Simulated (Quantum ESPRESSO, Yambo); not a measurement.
# A GW chain in Yambo: MoSeS (2H monolayer (Janus)), part 2 of 3

Aim: the G0W0 gap of MoSeS (2H monolayer (Janus)) on PBE, step by step.

Quantum ESPRESSO 7.5 and Yambo 5.3.0; PBE and many-body steps on it, plane waves. Known limits of the many-body steps: not at the basis limit; exchange with frozen shells missing; no spin-orbit coupling.

So far. Step 2 (Ground state): The gap is indirect, with the least direct gap 0.008 eV higher. Step 3 (Bands along the symmetry lines): The gap is 1.558 eV, as in the run before at this level.

## 4. Empty states on the mesh, 9×9×1 mesh, 212 bands

Level of this step: DFT, PBE, plane waves, norm-conserving pseudopotentials (Quantum ESPRESSO).

The sums over transitions need many empty states on a uniform mesh; this step solves for them.

pw.in

```
&control
  calculation = 'nscf'
  prefix = 'x'
  outdir = 'o'
  pseudo_dir = 'pseudo'
/
&system
  ibrav = 0
  nat = 3
  ntyp = 3
  ecutwfc = 78.0
  nbnd = 212
  force_symmorphic = .true.
/
&electrons
  conv_thr = 1e-9
  electron_maxstep = 80
  diago_full_acc = .true.
  diago_thr_init = 5e-6
/
ATOMIC_SPECIES
  Mo 95.95 Mo.upf
  S 32.06 S.upf
  Se 78.971 Se.upf
CELL_PARAMETERS angstrom
  3.2520898980 0.0000000000 0.0000000000
  -1.6260449490 2.8163924670 0.0000000000
  0.0000000000 0.0000000000 16.0000000000
ATOMIC_POSITIONS crystal
  Mo 0.3333333333 0.6666666667 0.5036921113
  S 0.6666666667 0.3333333333 0.5991881220
  Se 0.6666666667 0.3333333333 0.3971197667
K_POINTS automatic
  9 9 1 0 0 0
```

On the command line:

```bash
> OMP_NUM_THREADS=1 mpirun -n 4 pw.x -nk 4 -in pw.in > pw.out
```

Output:

```text
[banner, memory and clock lines left out]
Program PWSCF v.7.5 starts

     Atomic positions and unit cell read from directory:
     o/x.save/

     Message from routine setup:
     using ibrav=0 with symmetry is DISCOURAGED, use correct ibrav instead

     G-vector sticks info

     bravais-lattice index     =            0
     lattice parameter (alat)  =       6.1456  a.u.
     unit-cell volume          =     988.9454 (a.u.)^3
     number of atoms/cell      =            3
     number of atomic types    =            3
     number of electrons       =        36.00
     number of Kohn-Sham states=          212
     kinetic-energy cutoff     =      78.0000  Ry
     charge density cutoff     =     312.0000  Ry
     Exchange-correlation= PBE
                           (   1   4   3   4   0   0   0)

     celldm(1)=   6.145559  celldm(2)=   0.000000  celldm(3)=   0.000000
     celldm(4)=   0.000000  celldm(5)=   0.000000  celldm(6)=   0.000000

     crystal axes: (cart. coord. in units of alat)
               a(1) = (   1.000000   0.000000   0.000000 )
               a(2) = (  -0.500000   0.866025   0.000000 )
               a(3) = (   0.000000   0.000000   4.919913 )

     reciprocal axes: (cart. coord. in units 2 pi/alat)
               b(1) = (  1.000000  0.577350 -0.000000 )
               b(2) = (  0.000000  1.154701  0.000000 )
               b(3) = (  0.000000 -0.000000  0.203256 )
     Pseudo is Norm-conserving + core correction, Zval = 14.0
     Generated using ONCVPSP code by D. R. Hamann
     Using radial grid of 1640 points,  6 beta functions with:
     Pseudo is Norm-conserving + core correction, Zval =  6.0
     Generated using ONCVPSP code by D. R. Hamann
     Using radial grid of 1146 points,  6 beta functions with:
     Pseudo is Norm-conserving + core correction, Zval = 16.0
     Generated using ONCVPSP code by D. R. Hamann
     Using radial grid of 1214 points,  6 beta functions with:
     Mo               14.00    95.95000     Mo( 1.00)
     S                 6.00    32.06000     S ( 1.00)
     Se               16.00    78.97100     Se( 1.00)

      6 Sym. Ops. (no inversion) found

   Cartesian axes

     site n.     atom                  positions (alat units)
         1        Mo     tau(   1) = (  -0.0000000   0.5773503   2.4781215  )
         2        S      tau(   2) = (   0.5000000   0.2886751   2.9479535  )
         3        Se     tau(   3) = (   0.5000000   0.2886751   1.9537948  )

     number of k points=    12
                       cart. coord. in units 2pi/alat
        k(    1) = (   0.0000000   0.0000000   0.0000000), wk =   0.0246914
        k(    2) = (   0.0000000   0.1283001   0.0000000), wk =   0.1481481
        k(    3) = (   0.0000000   0.2566001   0.0000000), wk =   0.1481481
[...]
k(   11) = (   0.2222222   0.5132002   0.0000000), wk =   0.2962963
        k(   12) = (   0.3333333   0.5773503   0.0000000), wk =   0.0493827

     Dense  grid:    92065 G-vectors     FFT dimensions: (  36,  36, 180)

     The potential is recalculated from file :
     o/x.save/charge-density

     Starting wfcs are   23 randomized atomic wfcs +  189 random wfcs

     Band Structure Calculation

     End of band structure calculation

          k = 0.0000 0.0000 0.0000 ( 11503 PWs)   bands (ev):

   -59.8227 -46.4377 -46.4377 -46.3844 -46.3844 -46.3655 -33.9637 -33.7769
   -33.7769 -13.1561 -11.8690  -4.4123  -1.4288  -1.4288  -0.8524  -0.1679
    -0.1679   1.0245   3.8238   3.8238   4.1465   4.1465   5.8982   6.6178
[...]
[... 15 further rows ...]
[...]
68.4622  68.6135  68.6135  68.7387

          k = 0.0000 0.1283 0.0000 ( 11523 PWs)   bands (ev):

[...]
[... 15 further rows ...]
[...]
69.5609  69.5815  69.8801  69.9043

          k = 0.0000 0.2566 0.0000 ( 11551 PWs)   bands (ev):

[...]
30.3446  30.6536  31.1738  31.3938  31.5875  31.9934  32.0364  32.1053
     [... 15 further rows ...]
    67.7436  67.9852  68.0497  68.2564  68.4874  68.4924  68.7668  68.8323
    68.9948  69.5727  69.6575  69.8336

          k = 0.0000 0.3849 0.0000 ( 11539 PWs)   bands (ev):

     [... further k-points ...]

     highest occupied, lowest unoccupied level (ev):     1.0245    2.5821

     XML data file, pseudopotentials, collected wavefunctions
```

Elapsed: 67 s, on 4 MPI ranks of Arm Neoverse V2, shared host; peak memory 1.1 GiB.

This step gave:

```yaml
gap: 1.558 eV
k_of_the_valence_top: 0, 0, 0
k_of_the_conduction_bottom: 0.3333, 0.3333, 0
least_direct_gap: 1.565 eV
k_points_computed: 12
lowest_point_of_the_top_converged_band_above_the_valence_top: 67.3668 eV
```

On this mesh the gap is 1.558 eV.

## 5. Conversion and set-up

This step: Yambo 5.3.0; conversion and set-up on PBE, plane waves, norm-conserving pseudopotentials.

The states are converted to the many-body program's format and the q mesh is built.

On the command line:

```bash
> (cd o/x.save; p2y > p2y.log; mv SAVE ../..); yambo > setup.log
```

Output:

```text
 Yambo, version 5.3.0

 [02] CORE Variables Setup
 =========================

  [02.01] Unit cells
  ==================

  Cell kind             :  HCP
  Atoms in the cell     :  Mo  S  Se
  number of Mo atoms    :  1
  number of S  atoms    :  1
  number of Se atoms    :  1

  List of atomic masses
  Mass of Mo    :  95.95000
  Mass of S     :  32.06000
  Mass of Se    :  78.97100

  List of atomic coordinates    : [cc]
  Mo1       : -0.30728E-09   3.5481       15.229      order 1
  S1       :   3.07278   1.77407  18.11682  order 2
  Se1       :   3.07278   1.77407  12.00716  order 3

  Alat factors          :   6.14556   5.32221  30.23562 [a.u.]
  Direct lattice volume :  988.9454 [a.u.]
  Direct lattice vectors:  A[ 1 ]  A[ 2 ]  A[ 3 ]
   A[ 1 ]:  1.000000  0.000000  0.000000  [iru]
   6.145559  0.000000  0.000000  [cc]
   A[ 2 ]: -0.500000  1.000000  0.000000  [iru]
  -3.072780  5.322210  0.000000  [cc]
   A[ 3 ]:  0.000000  0.000000  1.000000  [iru]
    0.00000   0.00000  30.23562  [cc]

  Recip. lattice volume :  0.250823 [a.u.]
  Recip. lattice vectors:  B[ 1 ]  B[ 2 ]  B[ 3 ]
   B[ 1 ]:  1.000000  0.500000  0.000000  [iku]
   1.022394  0.590280 -0.000000  [cc]
   B[ 2 ]:  0.000000  1.000000  0.000000  [iku]
   0.000000  1.180559  0.000000  [cc]
   B[ 3 ]:  0.000000  0.000000  1.000000  [iku]
   0.000000 -0.000000  0.207807  [cc]

  [02.02] Symmetries
  ==================

  Inversion symmetry    : yes
  Spatial inversion     : no
  Inversion index       :   7
  K-space Time-reversal : yes
  Magnetic symmetries   : no
  Time-reversal derived K-space symmetries:   7  12
  Group table correct   : yes
  Symmetries units      :  [cc]

   [S  1]:   1.0000       0.0000       0.0000     -0.57524E-17   1.0000       0.0000       0.0000       0.0000       1.0000
   [S  2]: -0.500000  0.866025  0.000000 -0.866025 -0.500000  0.000000  0.000000  0.000000  1.000000
   [S  3]: -0.500000 -0.866025  0.000000  0.866025 -0.500000  0.000000  0.000000  0.000000  1.000000
   [S  4]:  -1.0000       0.0000       0.0000      0.57524E-17   1.0000       0.0000       0.0000       0.0000       1.0000
   [S  5]:  0.500000  0.866025  0.000000  0.866025 -0.500000  0.000000  0.000000  0.000000  1.000000
   [S  6]:  0.500000 -0.866025  0.000000 -0.866025 -0.500000  0.000000  0.000000  0.000000  1.000000
   [S* 7]:  -1.0000      -0.0000      -0.0000      0.57524E-17  -1.0000      -0.0000      -0.0000      -0.0000      -1.0000
   [S* 8]:  0.500000 -0.866025 -0.000000  0.866025  0.500000 -0.000000 -0.000000 -0.000000 -1.000000
   [S* 9]:  0.500000  0.866025 -0.000000 -0.866025  0.500000 -0.000000 -0.000000 -0.000000 -1.000000
   [S*10]:   1.0000      -0.0000      -0.0000     -0.57524E-17  -1.0000      -0.0000      -0.0000      -0.0000      -1.0000
   [S*11]: -0.500000 -0.866025 -0.000000 -0.866025  0.500000 -0.000000 -0.000000 -0.000000 -1.000000
[...]
WF components:  11523
  K [ 3]         [rlu]:  0.000000  0.222222  0.000000
         WF components:  11551
[...]
K [ 8]         [rlu]:  0.111111  0.333333  0.000000
[...]
K [ 9]         [rlu]:  0.111111  0.444444  0.000000
[...]
K [10]         [rlu]:  0.222222  0.222222  0.000000
[...]
K [11]         [rlu]:  0.222222  0.333333  0.000000
         WF components:  11475
  K [12]         [rlu]:  0.333333  0.333333  0.000000
         WF components:  11412

  [02.05] Energies & Occupations
  ==============================

  [X] === General ===
  [X] Electronic Temperature                        :  0.000000  0.000000 [eV K]
  [X] Bosonic    Temperature                        :  0.000000  0.000000 [eV K]
  [X] Finite Temperature mode                       : no
  [X] El. density                                   :  0.24566E+24 [cm-3]
  [X] Fermi Level                                   :  1.024497 [eV]

  [X] === Gaps and Widths ===
  [X] Conduction Band Min                           :  1.557640 [eV]
  [X] Valence Band Max                              :  0.000000 [eV]
  [X] Filled Bands                                  :  18
  [X] Empty Bands                                   :   19  212
  [X] Direct Gap                                    :  1.565493 [eV]
  [X] Direct Gap localized at k                     :  12
  [X] Indirect Gap                                  :  1.557640 [eV]
  [X] Indirect Gap between kpts                     :   1  12
  [X] Last valence band width                       :  0.884933 [eV]
  [X] 1st conduction band width                     :  1.241710 [eV]

  E @ K [ 1]:  [eV]
  -60.84723 -47.46219 -47.46219 -47.40888 -47.40888 -47.38994 -34.98818 -34.80141
[...]
occ @ K [ 1]
[...]
E @ K [ 2]:  [eV]
[...]
occ @ K [ 2]
[...]
E @ K [ 3]:  [eV]
[...]
occ @ K [ 3]
[...]
E @ K [ 8]:  [eV]
[...]
occ @ K [ 8]
[...]
E @ K [ 9]:  [eV]
[...]
occ @ K [ 9]
[...]
E @ K [10]:  [eV]
[...]
occ @ K [10]
[...]
E @ K [11]:  [eV]
[...]
occ @ K [11]
[...]
E @ K [12]:  [eV]
[...]
occ @ K [12]
[...]
0.000000  0.000000  0.000000  0.000000  0.000000  0.000000  0.000000  0.000000
   0.000000  0.000000  0.000000  0.000000  0.000000  0.000000  0.000000  0.000000

 [03] Transferred momenta grid and indexing
 ==========================================

 IBZ Q-points                                      :  12
 BZ  Q-points                                      :   81

 K/Q-points units:
 rlu = crystal or reduced units; cc = cartesian coordinates; iku = interal k-units

 Q [ 1]         [rlu]:  0.000000  0.000000  0.000000
 Q [ 2]         [rlu]: -0.73803E-18  0.11111       0.0000
 Q [ 3]         [rlu]: -0.14761E-17  0.22222       0.0000
[...]
Q [ 8]         [rlu]:  0.111111  0.333333  0.000000
 Q [ 9]         [rlu]:  0.111111  0.444444  0.000000
 Q [10]         [rlu]:  0.222222  0.222222  0.000000
 Q [11]         [rlu]:  0.222222  0.333333  0.000000
 Q [12]         [rlu]:  0.333333  0.333333  0.000000

  [03.01] X indexes
  =================

   [03.01.01] Sigma indexes
   ========================

 [06] Game Over & Game summary
```

(Continued in part 3 of 3.)

[Paths, hosts, dates, memory and timing lines, banners, echoed tables and standing remarks are left out of the program output.]

[Logs are printed without paths, hosts, clocks, repeated set-up lines and the standing remarks that a program may print on its own settings, such as how far it seeks lower states.]

[Runs of the session that timed out or met a known fault of the program may be left out.]

[Hosts, paths, dates, database ids (printed as entryN), source tags and the programs' standing remarks are cut or masked in the printed files.]
